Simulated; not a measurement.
# H-type WTe2 bilayer (3R stacking) in a perpendicular field

Wanted: the out-of-plane response of the H-type WTe2 bilayer (3R stacking). A positive field points along +c.

Main program and level: unnamed code; plane-wave DFT, PBE-D3(BJ), built-in PAW, in the first sound run; inputs show where later runs differ.

### Step 1. The structure

The cell holds 6 atoms: 4 Te and 2 W. Cell: a = 3.550 Å, b = 3.550 Å, c = 53.567 Å, α = 90.0°, β = 90.0°, γ = 120.0°. Regions: layer 1: 2H-WTe2, 3 atoms (2 Te and 1 W); layer 2: 2H-WTe2, 3 atoms (2 Te and 1 W). Vacuum lies along c.

### Step 2. Relaxing the slab

The starting cell is a guess, so the in-plane lattice and the atoms are relaxed first, with the slab cut off from its images along the normal.

The input, input.yaml:

```yaml
crystal:
  lattice:
    - [3.55, 0.0, 0.0]
    - [-1.775, 3.0743901834, 0.0]
    - [0.0, 0.0, 53.5672636854]
  atoms:
    - { symbol: Te, position: [0.3333333333, 0.6666666667, 0.3948306959] }
    - { symbol: W, position: [0.0, 0.0, 0.4320141506] }
    - { symbol: Te, position: [0.3333333333, 0.6666666667, 0.4691976053] }
    - { symbol: Te, position: [0.6666666667, 0.3333333333, 0.5308023947] }
    - { symbol: W, position: [0.3333333333, 0.6666666667, 0.5679858494] }
    - { symbol: Te, position: [0.6666666667, 0.3333333333, 0.6051693041] }
  periodic: [true, true, false]
kpoints:
  mp_grid: { grid: [12, 12, 1] }
hamiltonian:
  xc: pbe
  dispersion: d3bj
scf:
  occupations: { method: fermi_dirac, width: 0.05 }
  convergence: { dr2_threshold: 1.0e-09 }
relax:
  f_tol: 0.004
  max_steps: 90
  cell: {}
output:
  write_potential: true
  write_density: true
  volumetric_format: npy
```

Started as:

```sh
$ dft run input.yaml --threads 4 --pin off --max-ram 12288MiB --backend cpu --events-out ev --progress --plain --runs-dir out
```

Numbers of over 12 decimals in the logs are rounded to 6 here.

Log:

```text
Warning: relax.cell: scf.convergence.dr2_threshold = 1e-9 eV is looser than the 1.32656342382e-10 eV advised for a relaxation that steers and ends on the stress (1e-10 eV for each atom of the cell: 6, times the square of relax.cell.stress_2d_tol = 0.05 N/m over 21.3 Å (the atoms' height at the walk's start and 5 Å past either face), 2.351e-2 GPa, over a crystal's default 0.05). What an SCF threshold leaves in a stress goes as its square root, and in the free energy as the threshold itself, and one threshold admits the most on a small cell: [figures from the program's tests cut] Set scf.convergence.dr2_threshold to 1.32656342382e-10 eV or tighter. [rest of the remark cut]
Engine: dft, x86_64-unknown-linux-gnu
Pseudopotentials: kind: paw
Pseudopotential: Te, paw, valence charge 16, recommended cutoff 420 eV (normal), Te.paw
Pseudopotential: W, paw, valence charge 14, recommended cutoff 420 eV (normal), W.paw
Functional definition: PBE
  parameter kappa = 0.804
  parameter beta = 0.066725
  exchange = pbe_x(kappa = kappa, mu = beta*pi^2/3)
  correlation = pbe_c(beta = beta)
Crystal: 6 atoms, lattice volume = 584.638 Å³
Basis set: ecut = 420 eV, 11297 PW (Γ), exchange–correlation on 48×48×720 points (8 copies of the dense FFT grid, shifted against one another)
Bands: 56, of which v1, the nominal top of the filled ones, is band 46 counted from 1 (45 counted from 0)
Symmetry: 6 space group operations
Space group: P3m1 (ITA 156), of the structure as read, at distance tolerance 8.4e-5 Å
k-points: 19 of 144 (time reversal used)
Non-local potential: Te, projectors of the file, l = 0: 2, l = 1: 2, l = 2: 2, l = 3: 2
Non-local potential: W, projectors of the file, l = 0: 3, l = 1: 2, l = 2: 2, l = 3: 1
PAW form: soft (Blöchl's): semilocal exchange-correlation on the pseudo side does not see the compensation charge
PAW one-centre angular grid: Te, 590 points (default); XC on 64 Gauss nodes
PAW one-centre angular grid: W, 590 points (default); XC on 64 Gauss nodes
Initial density: superposition of atomic densities (neutral atoms: chi_scale 0, normalization atom), corrected by the library's trained network
Initial wavefunctions: pseudopotential atomic-orbital guess
Functional: x = pbe(κ = 0.804, μ = 0.219515), c = pbe(β = 0.066725)
SCF iter   1: F=—  HF=-48691.681948 eV  |F-HF|=—  |Δ(HF+E_count)|=         —  Δρ=2.36e-3  dr2=9.95e-2  ethr=1.77e-3  ⟨swp⟩=16.4  Hψ=6657  notcnv=0
preconditioner: auto → Resta (q_TF=auto, 2.005 Å⁻¹)  ε∞=2.7  [insulator: Δε(μ)=0.788 eV  Ē_g=7.011 eV  σ=0.050 eV  W_gap=1.00  n_scr=34 (ndim 8)  ℏωp=9.2 eV  f_vac=0.715  D(μ)=0.00/eV (n_scr^D=0)  ε∞_Penn≈2.7  vacuum switching on, ρ_ref=3.6e-3 e/Å³]
SCF iter   2: F=—  HF=-48691.698936 eV  |F-HF|=—  |Δ(HF+E_count)|=   1.70e-2  Δρ=1.87e-3  dr2=2.87e-1  ethr=1.08e-4  ⟨swp⟩=4.1  Hψ=2259  notcnv=0  defer=45
SCF iter   3: F=—  HF=-48691.682432 eV  |F-HF|=—  |Δ(HF+E_count)|=   1.65e-2  Δρ=1.06e-3  dr2=1.86e-2  ethr=1.08e-4  ⟨swp⟩=3.6  Hψ=1680  notcnv=0  defer=45
SCF iter   4: F=—  HF=-48691.683992 eV  |F-HF|=—  |Δ(HF+E_count)|=   1.56e-3  Δρ=4.14e-4  dr2=4.14e-3  ethr=2.03e-5  ⟨swp⟩=2.8  Hψ=1404  notcnv=0  defer=45
SCF iter   5: F=—  HF=-48691.683837 eV  |F-HF|=—  |Δ(HF+E_count)|=   1.55e-4  Δρ=1.72e-4  dr2=1.13e-3  ethr=4.50e-6  ⟨swp⟩=3.0  Hψ=1532  notcnv=0  defer=45
SCF iter   6: F=—  HF=-48691.683831 eV  |F-HF|=—  |Δ(HF+E_count)|=   6.31e-6  Δρ=1.10e-4  dr2=5.36e-4  ethr=1.23e-6  ⟨swp⟩=2.8  Hψ=1444  notcnv=0  defer=45
SCF iter   7: F=—  HF=-48691.683801 eV  |F-HF|=—  |Δ(HF+E_count)|=   3.01e-5  Δρ=4.78e-5  dr2=2.41e-5  ethr=5.83e-7  ⟨swp⟩=2.3  Hψ=1332  notcnv=0  defer=45
SCF iter   8: F=—  HF=-48691.683794 eV  |F-HF|=—  |Δ(HF+E_count)|=   7.05e-6  Δρ=1.87e-5  dr2=4.42e-6  ethr=2.62e-8  ⟨swp⟩=3.0  Hψ=1649  notcnv=0  defer=45
SCF iter   9: F=—  HF=-48691.683856 eV  |F-HF|=—  |Δ(HF+E_count)|=   6.23e-5  Δρ=1.39e-5  dr2=5.36e-6  ethr=4.80e-9  ⟨swp⟩=3.0  Hψ=1532  notcnv=0  defer=45
SCF iter  10: F=—  HF=-48691.683855 eV  |F-HF|=—  |Δ(HF+E_count)|=   6.19e-7  Δρ=4.73e-6  dr2=1.03e-7  ethr=4.80e-9  ⟨swp⟩=2.6  Hψ=1274  notcnv=0  defer=45
SCF iter  11: F=—  HF=-48691.683855 eV  |F-HF|=—  |Δ(HF+E_count)|=   2.02e-7  Δρ=1.64e-6  dr2=1.63e-7  ethr=1.12e-10  ⟨swp⟩=3.5  Hψ=2101  notcnv=0  defer=45
SCF iter  12: F=—  HF=-48691.683855 eV  |F-HF|=—  |Δ(HF+E_count)|=   3.47e-8  Δρ=1.91e-6  dr2=3.88e-7  ethr=1.12e-10  ⟨swp⟩=3.0  Hψ=1526  notcnv=0  defer=45  recentre
SCF iter  13: F=—  HF=-48691.683855 eV  |F-HF|=—  |Δ(HF+E_count)|=   1.17e-8  Δρ=3.89e-7  dr2=1.87e-9  ethr=1.12e-10  ⟨swp⟩=2.9  Hψ=1469  notcnv=0  defer=45
SCF iter  14: F=-48691.683855 eV  HF=-48691.683855 eV  |F-HF|=2.46e-9  |Δ(HF+E_count)|=   4.02e-9  Δρ=1.65e-7  dr2=1.81e-10  ethr=1.09e-12  ⟨swp⟩=13.0  Hψ=7706  notcnv=0
SCF 1 converged in 14 iterations: F = -48691.683855 eV  dr2 = 1.81e-10
  greatest PAW one-centre occupation: 1.000 electrons in one spin orbital (limit 2), on the W atom at site 4 (counted from 0), in its partial waves of l = 0
relax step   1: F+E_penalty+E_count = -48691.68385544 eV  Δ(F+E_penalty+E_count) = +0.000e0 eV  max|allowed force component| = 2.111e0 eV/Å  Δτ_max = 0.0000 Å  P = -10.966 N/m  Ω = 584.638 Å³  fix = [c, alpha, beta]  reactions: c -0.000 N/m  (14 SCF iters, accepted)
Crystal: 6 atoms, lattice volume = 574.497 Å³
Basis set: ecut = 420 eV, 11177 PW (Γ), exchange–correlation on 48×48×720 points (8 copies of the dense FFT grid, shifted against one another)
Initial density: handed on by an earlier stage of this run
Initial wavefunctions: those handed on with the density
iter 1 solved again at ethr=8.01e-4 eV; its pass at ethr=3.10e-3 eV (dr2=7.37e-1 eV) is discarded
SCF iter   1: F=—  HF=-48692.612721 eV  |F-HF|=—  |Δ(HF+E_count)|=         —  Δρ=7.87e-3  dr2=7.46e-1  ethr=8.01e-4  ⟨swp⟩=2.0  Hψ=7258  notcnv=0
preconditioner: auto → Resta (q_TF=auto, 2.011 Å⁻¹)  ε∞=2.5  [insulator: Δε(μ)=0.983 eV  Ē_g=7.593 eV  σ=0.050 eV  W_gap=1.00  n_scr=34 (ndim 8)  ℏωp=9.3 eV  f_vac=0.722  D(μ)=0.00/eV (n_scr^D=0)  ε∞_Penn≈2.5  vacuum switching on, ρ_ref=4.2e-3 e/Å³]
SCF iter   2: F=—  HF=-48692.596473 eV  |F-HF|=—  |Δ(HF+E_count)|=   1.62e-2  Δρ=5.78e-3  dr2=7.28e-1  ethr=8.01e-4  ⟨swp⟩=4.1  Hψ=2008  notcnv=0  defer=2
SCF iter   3: F=—  HF=-48692.506485 eV  |F-HF|=—  |Δ(HF+E_count)|=   9.00e-2  Δρ=2.43e-3  dr2=2.81e-2  ethr=7.91e-4  ⟨swp⟩=3.7  Hψ=1828  notcnv=0  defer=50
SCF iter   4: F=—  HF=-48692.500153 eV  |F-HF|=—  |Δ(HF+E_count)|=   6.33e-3  Δρ=4.63e-4  dr2=4.90e-3  ethr=3.05e-5  ⟨swp⟩=3.4  Hψ=1772  notcnv=0  defer=51
[...]
SCF iter  11: F=—  HF=-48692.550093 eV  |F-HF|=—  |Δ(HF+E_count)|=   3.04e-8  Δρ=1.72e-6  dr2=2.92e-8  ethr=4.51e-10  ⟨swp⟩=2.9  Hψ=1571  notcnv=0  defer=21
SCF iter  12: F=—  HF=-48692.550093 eV  |F-HF|=—  |Δ(HF+E_count)|=   2.18e-8  Δρ=6.21e-7  dr2=9.05e-9  ethr=3.18e-11  ⟨swp⟩=3.1  Hψ=1944  notcnv=0  defer=22
SCF iter  13: F=-48692.550093 eV  HF=-48692.550093 eV  |F-HF|=2.91e-10  |Δ(HF+E_count)|=   1.99e-9  Δρ=1.20e-7  dr2=2.02e-10  ethr=1.09e-12  ⟨swp⟩=11.7  Hψ=9069  notcnv=0
SCF 3 converged in 13 iterations: F = -48692.550093 eV  dr2 = 2.02e-10
relax step   3: F+E_penalty+E_count = -48692.55009260 eV  Δ(F+E_penalty+E_count) = -5.015e-2 eV  max|allowed force component| = 1.218e-1 eV/Å  Δτ_max = 0.1927 Å  P = +0.146 N/m  Ω = 567.697 Å³  energy of the carried Pulay correction = +8.907e-4 eV  fix = [c, alpha, beta]  reactions: c +0.000 N/m  (13 SCF iters, accepted)
[...]
relax step   4: F+E_penalty+E_count = -48692.55216838 eV  Δ(F+E_penalty+E_count) = -2.076e-3 eV  max|allowed force component| = 4.501e-2 eV/Å  Δτ_max = 0.0797 Å  P = +0.319 N/m  Ω = 570.532 Å³  energy of the carried Pulay correction = +7.398e-4 eV  fix = [c, alpha, beta]  reactions: c +0.000 N/m  (12 SCF iters, accepted)
[...]
relax step   5: F+E_penalty+E_count = -48692.55332561 eV  Δ(F+E_penalty+E_count) = -1.157e-3 eV  max|allowed force component| = 2.947e-2 eV/Å  Δτ_max = 0.0416 Å  P = -0.029 N/m  Ω = 571.714 Å³  energy of the carried Pulay correction = +6.771e-4 eV  fix = [c, alpha, beta]  reactions: c -0.000 N/m  (12 SCF iters, accepted)
[...]
relax step   6: F+E_penalty+E_count = -48692.55358235 eV  Δ(F+E_penalty+E_count) = -2.567e-4 eV  max|allowed force component| = 2.113e-3 eV/Å  Δτ_max = 0.0089 Å  P = -0.001 N/m  Ω = 571.158 Å³  energy of the carried Pulay correction = +7.066e-4 eV  fix = [c, alpha, beta]  reactions: c -0.000 N/m  (11 SCF iters, accepted)
Initial wavefunctions: pseudopotential atomic-orbital guess (no wavefunctions were taken with the density)
iter 1 solved again at ethr=3.26e-7 eV; its pass at ethr=3.10e-3 eV (dr2=3.00e-4 eV) is discarded
SCF iter   1: F=—  HF=-48692.552752 eV  |F-HF|=—  |Δ(HF+E_count)|=         —  Δρ=1.81e-5  dr2=2.61e-7  ethr=3.26e-7  ⟨swp⟩=6.1  Hψ=11588  notcnv=0
eigensolver tolerance schedule: the retry pair's looser diagonalisation over-reported the residual by 1149.48 of it (diagonalisation noise at 0.14 of the residual, at the tolerance the schedule requests for it); recorded, not acted on — ethr = c·dr2/N_el stays at c = 1.0e-1
preconditioner: auto → Resta (q_TF=auto, 2.012 Å⁻¹)  ε∞=2.5  [insulator: Δε(μ)=1.105 eV  Ē_g=7.637 eV  σ=0.050 eV  W_gap=1.00  n_scr=34 (ndim 8)  ℏωp=9.3 eV  f_vac=0.727  D(μ)=0.00/eV (n_scr^D=0)  ε∞_Penn≈2.5  vacuum switching on, ρ_ref=4.2e-3 e/Å³]
SCF iter   2: F=—  HF=-48692.552815 eV  |F-HF|=—  |Δ(HF+E_count)|=   6.24e-5  Δρ=9.15e-6  dr2=7.26e-8  ethr=2.83e-10  ⟨swp⟩=5.0  Hψ=3295  notcnv=0
SCF iter   3: F=—  HF=-48692.552815 eV  |F-HF|=—  |Δ(HF+E_count)|=   9.00e-8  Δρ=2.38e-6  dr2=1.10e-7  ethr=7.89e-11  ⟨swp⟩=3.0  Hψ=2224  notcnv=0
SCF iter   4: F=—  HF=-48692.552815 eV  |F-HF|=—  |Δ(HF+E_count)|=   9.85e-9  Δρ=1.16e-6  dr2=1.12e-8  ethr=7.89e-11  ⟨swp⟩=3.0  Hψ=1614  notcnv=0
SCF iter   5: F=—  HF=-48692.552815 eV  |F-HF|=—  |Δ(HF+E_count)|=  8.22e-10  Δρ=4.97e-7  dr2=9.87e-9  ethr=1.22e-11  ⟨swp⟩=3.3  Hψ=1714  notcnv=0
SCF iter   6: F=-48692.552815 eV  HF=-48692.552815 eV  |F-HF|=5.17e-10  |Δ(HF+E_count)|=  5.68e-10  Δρ=1.80e-7  dr2=3.42e-10  ethr=1.09e-12  ⟨swp⟩=16.4  Hψ=9549  notcnv=0
SCF 7 converged in 6 iterations: F = -48692.552815 eV  dr2 = 3.42e-10
relax step   7: F+E_penalty+E_count = -48692.55281492 eV  Δ(F+E_penalty+E_count) = +7.674e-4 eV  max|allowed force component| = 2.173e-3 eV/Å  Δτ_max = 0.0000 Å  P = +0.003 N/m  Ω = 571.158 Å³  fix = [c, alpha, beta]  reactions: c +0.000 N/m  stress off target by 2.80e-3 N/m on what of the cell is left free  SCF on the basis re-selected at this cell (its energy is not comparable with the rows above)  (6 SCF iters)
basis re-selected at this cell: Δ(F+E_penalty+E_count) = +7.674e-4 eV, ΔP = +0.003 N/m vs the last step (what re-selecting the basis moved, of the pressure what is left beyond the Pulay correction that the steps carried, after the strain that the cell walked since its last selection, with what the two solves' SCF thresholds leave and, on support functions, any second-order correction that the steps lacked; it is no m [...]
WARN: The output density's exchange-correlation potential varies sharply where the density is thin. Do not read a vacuum level from v_tot or v_xc, or from such a field of the output density. On a cell that repeats whose density bears no net charge and no dipole along the vacuum's axis use v_es (v_loc + v_h of the components); under efield.dipole_correction with no amplitude use v_es + v_field, which holds any externa [...]
SCF converged after 6 iterations
Free energy (F): -48692.552815 eV
Harris-Foulkes:  -48692.552815 eV  (|F-HF|=5.17e-10)
Internal energy: -48692.552812 eV  (E = F + TS)
E sigma→0 (E₀):  -48692.552814 eV
Entropy (-TS):   -0.000003 eV (-0.000 meV/atom)
Fermi energy:    -4.081959 eV
--- Per-component energies (eV) ---
  E_band       = -2811.810005
  E_kinetic    = 1627.421547
  E_local      = -653421.752665  (includes V_loc(G=0)·N_el)
  E_nonlocal   = -1236.549676
  E_hartree    = 326444.409342
  E_xc         = -1032.236447
  E_vxc        = -895.999459  (∫ρ·V_xc dr)
  E_paw        = -35776.962496  (= ΣΔE_a)
  E_vpaw       = -1773.746664  (= ΣTr[D̂ρ^β])
  E_aug_tail   = -0.000801  (compensation charges beyond the density's cutoff)
  E_ewald      = 314705.896710
  E_disp       = -2.778325  (pairwise vdW)
  E_smearing   = -0.000003  (= −TS)
  E_closure    = 0.000000  (closes the sum)
  Σ components = -48692.552815   (vs F -48692.552815, Δ=0.00e0)
--- Forces (eV/Å), atoms counted from 1 ---
  atom   1  Te     0.00000000     0.00000000     0.00187636
  atom   2  W      0.00000000    -0.00000000    -0.00189574
  atom   3  Te     0.00000000     0.00000000     0.00210884
  atom   4  Te    -0.00000000     0.00000000    -0.00217388
  atom   5  W      0.00000000    -0.00000000     0.00178514
  atom   6  Te     0.00000000     0.00000000    -0.00170461
  max |Σ_I F_I| component: 3.90e-6 eV/Å
--- 2D stress c σ (N/m, compression-positive) ---
        0.002798       0.000000       0.000000
        0.000000       0.002798       0.000000
        0.000000       0.000000       0.000000
  P = ½ c Tr σ = 0.0028 N/m
--- Band table (eV; the first three rows and the last of 19) ---
  k-point 0: bands = [... 42 lower, -5.4624, -5.4624, -5.4361, -4.6212, -1.5812, -1.5812, -1.4366, -1.4366, ... 6 higher]
  k-point 1: bands = [... 42 lower, -5.5967, -5.4777, -5.3834, -4.6712, -1.9225, -1.8473, -1.7781, -1.6814, ... 6 higher]
  k-point 2: bands = [... 42 lower, -5.8919, -5.5844, -5.4323, -4.9868, -2.7152, -2.4888, -2.2851, -2.0732, ... 6 higher]
  k-point 18: bands = [... 42 lower, -6.7116, -6.5822, -4.7022, -4.6017, -3.4882, -3.4203, -2.7845, -2.6659, ... 6 higher]
  the weakly bound empty levels are not read free of the cell's end (no_gap_told)
--- Relaxed structure (6 steps of the walk, 6 accepted, 1 SCFs on fresh bases) ---
  F+E_penalty+E_count = -48692.55281492 eV   max|allowed force component| = 2.173e-3 eV/Å   (the final SCF, on the basis selected at the relaxed cell)
  cell:  # Å, volume = 571.1576 Å³
    - [3.508835, 0, 0]
    - [-1.754417, 3.038740, 0]
    - [0, 0, 53.5672636854]
  atoms:
    - { symbol: Te, position: [0.333333, 0.666667, 0.401494] }
    - { symbol: W, position: [-9.46347130152835e-18, -2.239109450493789e-17, 0.435551] }
    - { symbol: Te, position: [0.333333, 0.666667, 0.469530] }
    - { symbol: Te, position: [0.666667, 0.333333, 0.530434] }
    - { symbol: W, position: [0.333333, 0.666667, 0.564486] }
    - { symbol: Te, position: [0.666667, 0.333333, 0.598505] }
```

Elapsed: 80 s, on 4 threads of AMD EPYC 9R14 (Zen 4), shared host; peak memory 1.4 GiB.

The steps of the relaxation:

| step | energy less that of the first step (eV) | largest force component (eV/Å) | volume (Å³) |
| --- | --- | --- | --- |
| 1 | 0.0000 | 2.1108 | 584.64 |
| 2 | -0.8161 | 0.4613 | 574.50 |
| 3 | -0.8662 | 0.1218 | 567.70 |
| 4 | -0.8683 | 0.0450 | 570.53 |
| 5 | -0.8695 | 0.0295 | 571.71 |
| 6 | -0.8697 | 0.0021 | 571.16 |
| 7* | -0.8690 | 0.0022 | 571.16 |

Relaxation steps marked * repeat the geometry before them on a plane-wave basis chosen anew for their cell, so energy and pressure can jump there.

The run keeps the 6 symmetry operations that it works with, so distortions that break them were not tested.

| cell as run | before | after | change |
| --- | --- | --- | --- |
| a (Å) | 3.550 | 3.509 | -1.2 % |
| b (Å) | 3.550 | 3.509 | -1.2 % |

The atoms that moved most (Å, along periodic axes as changes of fractional coordinates times the final cell, across vacuum about the mean position):

| atom | dx | dy | dz | length |
| --- | --- | --- | --- | --- |
| Te6 | 0.000 | 0.000 | -0.357 | 0.357 |
| Te1 | 0.000 | 0.000 | 0.357 | 0.357 |
| W2 | 0.000 | 0.000 | 0.189 | 0.189 |
| W5 | 0.000 | 0.000 | -0.187 | 0.187 |
| Te4 | 0.000 | 0.000 | -0.020 | 0.020 |
| Te3 | 0.000 | 0.000 | 0.018 | 0.018 |

Final coordinates:

```xyz
6
Lattice="3.5088 0.0000 0.0000 -1.7544 3.0387 0.0000 0.0000 0.0000 53.5673" Properties=species:S:1:pos:R:3
Te    0.0000    2.0258   21.5069
W     0.0000    0.0000   23.3313
Te    0.0000    2.0258   25.1515
Te    1.7544    1.0129   28.4139
W     0.0000    2.0258   30.2380
Te    1.7544    1.0129   32.0603
```

The lattice constant a goes from 3.550 to 3.509 Å.

(Continued in part 2 of 3.)

[Logs are printed without paths, hosts, clocks, repeated set-up lines and the standing remarks that a program may print on its own settings, such as how far it seeks lower states.]

[Hosts, paths, dates, database ids (printed as entryN), source tags and the programs' standing remarks are cut or masked in the printed files.]

[Maps of the electrostatic potential energy from the program leave out the sawtooth potential of an applied field or a dipole correction, so their vacuum need not be flat; planar profiles and work functions include it.]
